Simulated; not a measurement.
# Calculated records

```json
{"subject": "ScW, from a guessed structure to a relaxed one", "lattice_ang": [[1.4072, -5.7332, 0.0], [1.4072, 5.7332, 0.0], [0.0, 0.0, 4.532]], "atoms": [["W", 0.4388, 0.5612, 0.75], ["W", 0.5612, 0.4388, 0.25], ["Sc", 0.176, 0.824, 0.75], ["Sc", 0.824, 0.176, 0.25]], "method": "DFT, PBEsol, plane-wave PAW, files of the set soft_1, scalar-relativistic, no spin, cell and ions relaxed at zero pressure; PAW set soft_1", "program": "unnamed code", "settings": "cutoff 420 eV, 8×8×6 k-mesh, Fermi-Dirac occupations, smearing width 0.05 eV, PAW set soft 1", "cost": "1 run, 39 s in all on 4 threads of Arm Neoverse V1, shared host (the runs of this entry)", "notes": "Spin-orbit coupling is left out, which can matter for elements this heavy. The runs have no spin, and magnetism wasn’t tested.", "results": {"space_group_relaxed": "Cmcm", "conventional_cell": "a = 2.814, b = 11.466, c = 4.532 Å; α = 90.0°, β = 90.0°, γ = 90.0°", "volume_per_atom": "18.28 Å³ (guess 20.98)"}}
```

[Logs are printed without paths, hosts, clocks, repeated set-up lines and the standing remarks that a program may print on its own settings, such as how far it seeks lower states.]

[Hosts, paths, dates, database ids (printed as entryN), source tags and the programs' standing remarks are cut or masked in the printed files.]
